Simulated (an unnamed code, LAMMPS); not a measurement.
# A ladder of settings on Al77Cu23 (at. %) with crystalline order left by the classical run (87 atoms), part 2 of 2

One fixed geometry of Al77Cu23 (at. %) with crystalline order left by the classical run (87 atoms) is solved on a ladder of settings. A setting counts as converged where the r.m.s. difference of forces stays under 1 % of the r.m.s. force.

unnamed code; Kohn-Sham DFT, PBE, PAW (set soft_2), plane waves.

The cell: 67 Al and 20 Cu. The quench rate of 30 K/ps is many orders above laboratory rates. The starting topology of bonds comes from the classical model.

So far. Step 4 (Accuracy high): Forces differ from the reference by 0.004 meV/Å r.m.s., 0.0011 % of their size, well within a tolerance of 1 %.

## 5. Dispersion D3(BJ)

Semilocal functionals miss long-range dispersion, so a term for it is added. Such a term doesn't depend on the density, so the levels stay.

This step: Kohn-Sham DFT, PBE+D3(BJ), PAW (set soft_2), plane waves (unnamed code).

Input file input.yaml:

```yaml
crystal:
  lattice:
    - [11.15635, 0.0, 0.0]
    - [0.0, 11.15635, 0.0]
    - [0.0, 0.0, 11.15635]
  atoms:
    [... the 87 atom lines of step 3 ...]
kpoints:
  mp_grid: { grid: [2, 2, 2] }
hamiltonian:
  xc: pbe
  dispersion: d3bj
scf:
  occupations: { method: fermi_dirac, width: 0.1 }
output:
  forces: true
  stress: true
  populations: true
  dos:
    method: { smearing: { sigma: 0.1 } }
    de: 0.1
    projected: { site_lists: { Al: [Al], Cu: [Cu] } }
  eigenvalues: true
```

Started as:

```sh
$ dft run input.yaml --threads 4 --pin off --max-ram 8192MiB --backend cpu --events-out ev --progress --plain --runs-dir out
```

Numbers of over 12 decimals in the logs are rounded to 6 here.

The program printed:

```text
[...]
Crystal: 87 atoms, lattice volume = 1388.566 Å³
Basis set: ecut = 420 eV, 27201 PW (Γ), exchange–correlation on 150×150×150 points (8 copies of the dense FFT grid, shifted against one another)
Bands: 378, of which v1, the nominal top of the filled ones, is band 291 counted from 1 (290 counted from 0)
Symmetry: 1 space group operations
[...]
k-points: 8
[...]
SCF iter   1: F=—  HF=-168542.598526 eV  |F-HF|=—  |Δ(HF+E_count)|=         —  Δρ=3.57e-3  dr2=2.31e-1  ethr=1.77e-3  ⟨swp⟩=6.4  Hψ=12539  notcnv=0  defer=160
[...]
SCF iter   8: F=—  HF=-168542.582463 eV  |F-HF|=—  |Δ(HF+E_count)|=   1.77e-7  Δρ=3.68e-6  dr2=2.21e-7  ethr=3.47e-10  ⟨swp⟩=2.0  Hψ=4910  notcnv=0  defer=181
SCF iter   9: F=-168542.582463 eV  HF=-168542.582463 eV  |F-HF|=8.59e-8  |Δ(HF+E_count)|=   1.54e-8  Δρ=2.40e-6  dr2=5.98e-8  ethr=1.72e-11  ⟨swp⟩=10.2  Hψ=12136  notcnv=0
SCF 1 converged in 9 iterations: F = -168542.582463 eV  dr2 = 5.98e-8
[...]
SCF converged after 9 iterations
Free energy (F): -168542.582463 eV
[...]
Internal energy: -168541.455187 eV  (E = F + TS)
E sigma→0 (E₀):  -168542.018825 eV
Entropy (-TS):   -1.127276 eV (-12.957 meV/atom)
Fermi energy:    9.144245 eV
[...]
Σ components = -168542.582463   (vs F -168542.582463, Δ=0.00e0)
--- Forces (eV/Å), atoms counted from 1 ---
  atom   1  Al    -0.75017997     0.21557798    -0.25263295
  atom   2  Al    -0.10792850     0.26813643     0.17979903
  atom   3  Al    -0.30668183    -0.26700772    -0.02136600
  atom   4  Al    -0.50631019    -0.26502625    -0.57783706
[...]
atom  87  Cu    -0.47724073    -0.20575768    -0.02120971
  max |Σ_I F_I| component: 9.41e-6 eV/Å
--- Stress (GPa, compression-positive) ---
       -4.467462       0.184045       0.306244
        0.184045      -4.662215      -0.104198
        0.306244      -0.104198      -3.468138
  P = ⅓ Tr σ = -4.1993 GPa (-41.993 kbar)
--- Band table (eV; the first three rows and the last of 8) ---
[...]
--- Löwdin populations: 87 sites ---
  site symbol       q [e]
     0     Al      3.1005
     1     Al      3.1110
     2     Al      3.1787
[...]
86     Cu     18.3437
  spilling = 0.008114 (of n_electrons = 581.000000)
```

Wall time 4.1 min (4 threads of Arm Neoverse V1, shared host); peak memory 6 GiB; 16 min of CPU time.

Forces differ from the reference by 3.6 meV/Å r.m.s., 1.0 % of their size; the pressure by -3.8 GPa.

## 6. Γ point alone

Γ alone is the cheapest sampling; it is sound only if the cell is large enough.

This step: Kohn-Sham DFT, PBE, PAW (set soft_2), plane waves (unnamed code).

input.yaml, the sections that differ from step 5:

```yaml
kpoints:
  mp_grid: { grid: [1, 1, 1] }
hamiltonian:
  xc: pbe
output:
  forces: true
  stress: true
  populations: intrinsic
  dos:
    method: { smearing: { sigma: 0.08 } }
    de: 0.1
    projected: { site_lists: { Al: [Al], Cu: [Cu] } }
  eigenvalues: true
# crystal, scf: as in step 5
```

The program printed:

```text
[...]
Crystal: 87 atoms, lattice volume = 1388.566 Å³
Basis set: ecut = 420 eV, 27201 PW (Γ), exchange–correlation on 150×150×150 points (8 copies of the dense FFT grid, shifted against one another)
Bands: 378, of which v1, the nominal top of the filled ones, is band 291 counted from 1 (290 counted from 0)
Symmetry: 1 space group operations
[...]
k-points: 1
[...]
SCF iter   1: F=—  HF=-168502.401131 eV  |F-HF|=—  |Δ(HF+E_count)|=         —  Δρ=4.96e-3  dr2=1.20e0  ethr=1.77e-3  ⟨swp⟩=6.0  Hψ=1574  notcnv=0  defer=19
[...]
SCF iter  10: F=-168502.227999 eV  HF=-168502.227999 eV  |F-HF|=3.94e-8  |Δ(HF+E_count)|=   4.12e-8  Δρ=1.52e-6  dr2=2.89e-8  ethr=1.72e-11  ⟨swp⟩=10.0  Hψ=1585  notcnv=0
SCF 1 converged in 10 iterations: F = -168502.227999 eV  dr2 = 2.89e-8
[...]
SCF converged after 10 iterations
Free energy (F): -168502.227999 eV
[...]
Internal energy: -168500.474997 eV  (E = F + TS)
E sigma→0 (E₀):  -168501.351498 eV
Entropy (-TS):   -1.753002 eV (-20.149 meV/atom)
Fermi energy:    9.339691 eV
[...]
--- Forces (eV/Å), atoms counted from 1 ---
  atom   1  Al    -0.69151828     0.01181498    -0.21603921
  atom   2  Al    -0.09180403     0.03580550     0.09418717
  atom   3  Al    -0.35606702    -0.27959572     0.08752631
  atom   4  Al    -0.46644372    -0.21484436    -0.54709632
  atom   5  Al     0.26848110     0.00320956     0.14945535
  atom   6  Al     0.11695115    -0.05317965    -0.10707108
  atom   7  Al     0.28159243     0.66711419     0.04529811
  atom   8  Al    -0.48282899     0.09928279    -0.05988301
  atom   9  Al    -0.06989862    -0.48721499    -0.20372805
  atom  10  Al     0.24083772    -0.02010863     0.32074404
  atom  11  Al     0.10459298     0.71128608    -0.28029990
  atom  12  Al    -0.35858513    -0.11333547    -0.29240625
  atom  13  Al    -0.30927897     0.36878381    -0.08657790
  atom  14  Al     0.07242263    -0.63861095     0.25640807
[...]
atom  86  Cu     0.28957401     0.41733146     0.26598349
  atom  87  Cu    -0.33155304    -0.18669571     0.05524349
  max |Σ_I F_I| component: 4.53e-6 eV/Å
--- Stress (GPa, compression-positive) ---
       -0.437918      -0.034701       0.201982
       -0.034701      -0.600912      -0.125865
        0.201982      -0.125865       0.875972
  P = ⅓ Tr σ = -0.0543 GPa (-0.543 kbar)
--- Band table (eV) ---
[...]
--- intrinsic populations: 87 sites ---
  site symbol       q [e]
     0     Al      3.1985
     1     Al      3.1737
     2     Al      3.2465
[...]
86     Cu     18.3949
  spilling = 0.000000 (of n_electrons = 581.000000)
```

Wall time 24 s (4 threads); peak memory 1.7 GiB.

Forces differ from the reference by 126 meV/Å r.m.s., 37 % of their size, far over a tolerance of 1 %; the energy by +99 meV/atom and the pressure by +0.35 GPa. The setting is coarser than the default on purpose.

## 7. A run with a doubtful setting

A doubtful change is made on purpose, to see how the program answers.

This step: Kohn-Sham DFT, PBE, PAW (set soft_2), localised support functions (medium) (unnamed code).

input.yaml, the sections that differ from step 6:

```yaml
kpoints:
  mp_grid: { grid: [2, 2, 2] }
scf:
  occupations: { method: fermi_dirac, width: 0.1 }
  eigensolver: { kind: { support_functions: { accuracy: medium, radius: 1.5 } } }
  max_iter: 50
output:
  forces: true
# crystal, hamiltonian: as in step 6
```

The program printed:

```text
Warning: scf.eigensolver.kind.support_functions: disabling space-group detection — the functions' gradient is summed over unrotated k-points, so no spatial operation reduces the k-mesh or symmetrises the density; time reversal is kept, so that k and −k are solved as one point where they differ and the mesh holds both, and exact exchange and, on two spinor components, a DFT+U term hold to it where the run has them: [...]
settings of this run that can trade accuracy for cost: scf.eigensolver.kind.support_functions [...]
Engine: dft, aarch64-unknown-linux-gnu
Pseudopotentials: kind: paw
Pseudopotential: Al, paw, valence charge 3, recommended cutoff 420 eV (normal), Al.paw
Pseudopotential: Cu, paw, valence charge 19, recommended cutoff 420 eV (normal), Cu.paw
[... 5 lines on functional and potentials left out ...]
Error: SCF: the radius of support functions is under 3.65 Å, the least for these sites at the functions' level (scf.eigensolver.kind.support_functions.accuracy). Use scf.eigensolver.kind: auto, or type scf.eigensolver.kind.support_functions.radius at least as long, [...]
```

Elapsed: 1.5 s, on 4 threads; peak memory 0.29 GiB.

The program refuses radii under 3.65 Å for these atoms at this level.

## 8. All settings compared

Each row is set against the plane-wave reference (Kohn-Sham DFT, PBE, PAW (set soft_2), plane waves; r.m.s. force component 0.339 eV/Å). Energies are set beside the reference only for runs with its functional, potentials and electron count. Times are for 4 threads of Arm Neoverse V1, shared host. The reference's time includes ELF and grids, which some other runs skip.

```
              run  Δ force, r.m.s. (meV/Å)  share of r.m.s. force (%)  Δ energy (meV/atom)  Δ pressure (GPa)  cycles     time  host memory (GiB)
        reference                        -                          -                    -                 -       9  4.3 min                6.0
    accuracy high                    0.004                     0.0011                    0                 0      11  4.9 min                6.3
dispersion D3(BJ)                     3.55                       1.05                    -             -3.80       9  4.1 min                6.0
    Γ point alone                      126                       37.1                 98.9             0.347      10     24 s                1.7
```

## 9. The reference in detail

The comparisons rest on this run, so its electronic structure is set out here.

Neighbours are counted within 3.52 Å (Al-Al), 3.52 Å (Al-Cu), 3.52 Å (Cu-Cu).

Length of the force by element and coordination:

```
element  coordination  atoms  mean length of the force (eV/Å)  spread  least   most
     Al           all     67                            0.581   0.248  0.151   1.16
     Al            11      2                            0.398   0.039  0.359  0.437
     Al            12     31                            0.603   0.268  0.151   1.16
     Al            13     30                            0.592   0.221  0.283   1.13
     Al            14      4                            0.421   0.256  0.211  0.845
     Cu           all     20                            0.349   0.207  0.053  0.914
     Cu            11      1                            0.914       0  0.914  0.914
     Cu            12     13                            0.292   0.156  0.053  0.643
     Cu            13      5                            0.330   0.139  0.111  0.533
     Cu            14      1                            0.628       0  0.628  0.628
```

Density of states as counts of states in windows of 0.5 eV (from the Fermi level), total and the larger projections:

```
from (eV)  to (eV)  total  Al p  Cu d  Al s
      -10     -9.5    3.9   1.7   0.0   1.8
     -9.5       -9    8.0   4.0   0.0   3.3
       -9     -8.5    4.8   2.5   0.0   1.8
     -8.5       -8    8.0   4.5   0.1   2.9
       -8     -7.5   10.6   6.1   0.2   3.6
     -7.5       -7    8.1   4.7   0.3   2.6
       -7     -6.5   11.4   6.6   0.5   3.6
     -6.5       -6    8.9   5.1   0.7   2.6
       -6     -5.5   15.8   8.7   1.8   4.5
     -5.5       -5   14.6   7.5   2.6   3.7
       -5     -4.5   17.6   8.1   5.2   3.3
     -4.5       -4   31.9   8.9  19.3   2.8
       -4     -3.5   68.4  11.0  54.3   2.0
     -3.5       -3   74.5   9.0  62.9   1.7
       -3     -2.5   39.8   9.2  27.7   2.1
     -2.5       -2   21.9   9.5   8.8   2.7
       -2     -1.5   17.6   8.8   4.1   3.5
     -1.5       -1   14.4   6.7   2.5   4.0
       -1     -0.5   16.2   8.8   1.7   4.2
     -0.5        0   19.5  10.6   1.6   5.1
        0      0.5   17.2  10.0   1.0   4.0
      0.5        1   16.7   9.6   0.8   4.0
        1      1.5   18.2  10.7   0.6   4.2
      1.5        2   21.2  11.8   0.6   5.0
        2      2.5   17.8   9.9   0.4   4.1
      2.5        3   18.8  10.3   0.4   4.1
```

Between -26 and -10 eV lie 5 more states.

The stored curve holds about 421 of the 581 electrons; the rest, give or take the few that broadening carries across the Fermi level, lie in deeper levels below its range.

The levels nearest the highest filled one (over half full), pooled over k-points and spins:

```
level less the highest filled one (eV)  occupation
                               -0.0237        1.20
                               -0.0227        1.20
                                -0.021        1.19
                               -0.0131        1.15
                               -0.0114        1.14
                                     0        1.08
                                0.0356       0.907
                                0.0419       0.876
                                0.0449       0.861
                                0.0532       0.821
                                0.0597        0.79
                                0.0658       0.761
```

ELF in the ac plane at fractional y = 0.318, with atoms of Al and Cu within 0.2 Å of it. It is the smooth field of the valence electrons, not physical close to the nuclei.

Values, 13 rows by 16 columns, each cell a mean:
```
0.21 0.36 0.46 0.38 0.27 0.49 0.72 0.58 0.34 0.44 0.53 0.48 0.44 0.24 0.27 0.25
0.22 0.50 0.26 0.24 0.57 0.57 0.23 0.18 0.58 0.58 0.13 0.13 0.55 0.26 0.39 0.37
0.28 0.57 0.35 0.33 0.65 0.66 0.43 0.36 0.61 0.62 0.55 0.47 0.52 0.42 0.29 0.21
0.50 0.72 0.81 0.66 0.59 0.61 0.70 0.58 0.55 0.55 0.55 0.40 0.44 0.62 0.62 0.45
0.31 0.18 0.50 0.58 0.39 0.12 0.48 0.51 0.52 0.34 0.50 0.39 0.49 0.59 0.52 0.56
0.51 0.28 0.56 0.58 0.58 0.43 0.46 0.39 0.47 0.48 0.40 0.22 0.22 0.36 0.35 0.55
0.59 0.45 0.51 0.53 0.43 0.30 0.29 0.31 0.32 0.35 0.32 0.21 0.20 0.41 0.39 0.43
0.61 0.55 0.61 0.61 0.58 0.52 0.50 0.50 0.54 0.36 0.41 0.45 0.29 0.47 0.24 0.19
0.65 0.62 0.65 0.64 0.64 0.43 0.42 0.61 0.56 0.13 0.16 0.50 0.32 0.40 0.49 0.51
0.53 0.52 0.59 0.59 0.57 0.55 0.55 0.50 0.46 0.49 0.59 0.50 0.33 0.43 0.55 0.51
0.53 0.46 0.52 0.55 0.53 0.60 0.63 0.56 0.46 0.53 0.45 0.47 0.41 0.50 0.43 0.19
0.54 0.30 0.31 0.46 0.53 0.61 0.38 0.58 0.56 0.43 0.09 0.21 0.45 0.43 0.43 0.30
0.34 0.19 0.19 0.23 0.27 0.48 0.46 0.44 0.30 0.41 0.55 0.59 0.37 0.31 0.41 0.43
```
Columns run along a (11.2 Å), rows up along c (11.2 Å). Atoms in or near the plane, at fractional coordinates: Al at (0.43, 0.85), Al at (0.66, 0.11), Al at (0.07, 0.62), Al at (0.18, 0.84), Al at (0.68, 0.88), Al at (0.61, 0.35), Cu at (0.93, 0.90).

Electrostatic potential energy in the ac plane at fractional y = 0.318, with atoms of Al and Cu within 0.2 Å of it. With pseudopotentials it is smooth inside the atoms' cores, unlike the true potential.

Ten even steps from '_' (-10 eV) to '@' (11 eV), each cell a mean:
```
%%@@@@@@%%@@@@@@@@@@@@%%####%%@@@@@@@@##++++**%%@@@@%%++::::++
++@@@@%%**++++##@@@@@@##==--==**%%@@##--......==%%@@++________
==%%%%==....__::##%%##--..::....**%%++__==**::..**%%==________
%%@@##::..**==__++%%##..::++--__++%%**..::--..::##@@##::____::
@@@@%%--__--....**%%%%==......::##%%%%**--::--**%%@@@@%%####%%
@@@@%%##==::--++%%%%%%##++==++##%%%%%%%%%%%%%%@@@@%%%%%%@@@@@@
%%##****##%%%%%%##++==++##%%@@%%##++==**%%@@@@@@##**++##%%@@@@
==......--##%%##--______==%%@@%%==..__::**%%@@%%##====**%%@@%%
..--++--__**%%##::__..__--##@@%%==____..++%%@@%%##****##%%%%**
..::==::..**%%%%++....::**%%@@%%##====++##%%%%##%%%%%%@@@@@@##
++::..::++%%@@@@%%##**##%%@@@@@@%%%%%%%%%%##++==**%%@@@@@@%%%%
######%%%%%%%%%%@@@@@@@@@@@@@@@@@@@@@@@@@@%%**++##%%%%##++==**
++%%@@@@%%##**##%%@@@@@@@@@@@@@@@@@@@@%%@@@@%%%%@@@@##::______
--##@@@@%%##**##%%%%%%%%%%%%@@@@%%**==--++##@@@@@@@@**....::__
++##%%########%%%%##++--==##%%%%**....::__--%%@@@@@@##::____..
%%##++====**%%@@%%++..____==##%%==__==**::::##@@@@@@@@##**++**
@@##++----**%%@@%%++..__..==##%%**::....__==%%@@@@@@@@@@@@@@@@
%%%%##****##%%%%%%##++==++##%%@@%%##++==++%%@@@@@@@@@@@@%%%%%%
**%%%%%%%%####**##%%%%%%%%%%@@@@@@@@%%######%%@@@@@@%%##==::--
..**@@@@@@##++++**##%%%%####%%@@@@%%**--..::++%%@@@@%%--__....
..**%%@@%%##******####==----**%%@@##--..--::..++%%@@##::__--..
==##%%####%%%%%%%%%%++..____::##%%##::..++==__++%%@@%%++::....
%%%%##****%%@@@@@@%%++..____--##@@%%++......--##@@@@@@%%######
@@@@%%##%%@@@@@@@@@@%%++====**%%@@@@%%##++**##@@@@@@@@@@%%%%@@
```
Columns run along a (11.2 Å; values clipped at the 3rd and 97th percentile), rows up along c (11.2 Å). Atoms in or near the plane, at fractional coordinates: Al at (0.43, 0.85), Al at (0.66, 0.11), Al at (0.07, 0.62), Al at (0.18, 0.84), Al at (0.68, 0.88), Al at (0.61, 0.35), Cu at (0.93, 0.90).

Within 0.4 eV of the Fermi level the largest share is Al p (60 % of the projected weight).

## 10. Distances and neighbours

These statistics describe the geometry on which the runs were made.

Density 3.68 g/cm³, 15.96 Å³ an atom.

Pair distribution functions g(r), in bins of 0.1 Å:

```
r (Å)  total  Al-Al  Al-Cu  Cu-Cu
 2.25   0.00   0.00   0.00   0.00
 2.35   0.05   0.00   0.00   0.98
 2.45   0.10   0.00   0.27   0.00
 2.55   1.47   0.75   2.38   3.47
 2.65   3.82   3.36   4.93   1.60
 2.75   4.44   4.29   5.02   2.23
 2.85   3.80   4.23   3.34   2.05
 2.95   2.05   1.81   2.65   0.65
 3.05   1.51   1.96   0.97   0.00
 3.15   0.68   0.65   0.83   0.00
 3.25   0.74   0.84   0.62   0.53
 3.35   0.44   0.44   0.44   0.50
 3.45   0.37   0.33   0.42   0.47
 3.55   0.32   0.31   0.39   0.00
 3.65   0.42   0.37   0.56   0.00
 3.75   0.25   0.28   0.18   0.39
 3.85   0.51   0.50   0.55   0.38
 3.95   0.50   0.50   0.53   0.36
 4.05   0.34   0.27   0.30   1.33
 4.15   0.69   0.74   0.57   0.96
 4.25   0.65   0.79   0.46   0.30
 4.35   0.68   0.57   0.70   1.74
 4.45   0.89   0.92   0.75   1.40
 4.55   1.27   1.26   1.23   1.60
 4.65   1.31   1.36   1.07   2.29
 4.75   1.32   1.42   0.91   2.93
 4.85   1.61   1.61   1.69   1.18
 4.95   1.48   1.38   1.65   1.36
 5.05   1.34   1.33   1.43   0.87
 5.15   1.37   1.37   1.43   1.04
 5.25   1.48   1.52   1.35   2.00
 5.35   1.60   1.53   1.88   0.58
 5.45   1.32   1.39   1.20   1.30
 5.55   1.13   1.20   1.07   0.72
```

Neighbours by pair of elements; one cutoff, the widest of the pairs' first minima of g(r), serves all pairs of this metal:

```
pair A-B  cutoff (Å)  bonds  mean length (Å)  spread (Å)  shortest (Å)  B about A  A about B
   Al-Al        3.52    314             2.89       0.217          2.52       9.37       9.37
   Al-Cu        3.52    212             2.85       0.227          2.47       3.16       10.6
   Cu-Cu        3.52     17             2.79       0.295          2.39        1.7        1.7
```

How many atoms have how many bonded neighbours:

```
element  mean  11  12  13  14
     Al  12.5   2  31  30   4
     Cu  12.3   1  13   5   1
```

First main peaks of g(r), for some of the pairs, lie near 2.8 Å (Al-Al), 2.7 Å (Al-Cu) and 2.5 Å (Cu-Cu). Counting bonds as in the table, 46 % of Al atoms have 12 and 65 % of Cu atoms have 12 bonded neighbours.

A closer look about Al8, which has 14 bonded neighbours where the commonest count for Al is 12: 15 atoms, nearest first, numbered in the order of the input, with positions taken from that point.

```
atom      x      y      z  distance (Å)  bonds     Fx     Fy  Fz (eV/Å)
 Al8   0.00   0.00   0.00          0.00     14  -0.27   0.00      -0.30
Cu83   1.84   1.33  -1.09          2.52     12   0.20  -0.30       0.06
Al34  -1.93  -1.49   1.16          2.70     13   0.57  -0.35      -0.35
Al31  -1.45   1.88   1.41          2.76     13  -0.35   0.03       0.20
 Al9   1.15  -1.99   1.61          2.80     14  -0.12  -0.72      -0.43
Al62   1.55  -1.54  -1.75          2.80     13  -0.24   0.13      -0.23
Cu73  -0.24   0.19  -2.80          2.81     12   0.11  -0.02      -0.02
Al58   1.84   1.23   1.83          2.87     13  -0.23   0.68      -0.24
Al12  -1.32   2.15  -1.45          2.91     13  -0.40  -0.05      -0.45
 Al1  -0.15  -0.03   3.13          3.13     12  -0.75   0.21      -0.25
Cu76  -1.69  -1.91  -1.91          3.19     13   0.06   0.44       0.30
Al57   3.14  -0.62   0.24          3.21     13  -0.28   0.09       0.17
Al21  -3.20   0.22  -0.46          3.24     12   0.38   0.26      -0.33
Cu77  -0.03  -3.21  -0.54          3.26     12  -0.10  -0.19       0.31
Al17   0.47   3.22   0.21          3.26     12   1.06  -0.02      -0.07
```

The column of bonds counts only the pairs Al-Al within 3.52 Å, Al-Cu within 3.52 Å, Cu-Cu within 3.52 Å; other neighbours, such as metal atoms beside each other in a compound, aren't counted, and periodic images can show an atom twice.

## 11. Results

| Property | Result |
| --- | --- |
| free energy per atom | -1936.9061 eV/atom |
| pressure | -0.4012 GPa |
| r.m.s. force component | 0.3394 eV/Å |
| wall time of the 4 DFT runs | 14 min |

**Reading.** Tightening the reference moves its forces by 0.0011 % with the preset high at the same cutoff, within the tolerance. No finished run tests a higher cutoff or a denser k-mesh on its own, so convergence there is open, and in a cell without a clear gap sampling can be the largest error. Of the other numerical variants, Γ point alone (37 %) lies over 1 %. The change to dispersion D3(BJ) moves the forces by 3.6 meV/Å r.m.s. (1.0 %).

113 levels are partly filled, by over 2 % (on the run's k-points), as in a metal. Counting bonds as in the table, 46 % of Al atoms have 12 and 65 % of Cu atoms have 12 bonded neighbours.

What to keep in mind: The force components of 0.34 eV/Å r.m.s. hold both thermal displacement and the mismatch between the potential that made the cell and DFT. The pressure of a single frame lacks the kinetic term.

[Logs are printed without paths, hosts, clocks, repeated set-up lines and the standing remarks that a program may print on its own settings, such as how far it seeks lower states.]

[Hosts, paths, dates, database ids (printed as entryN), source tags and the programs' standing remarks are cut or masked in the printed files.]
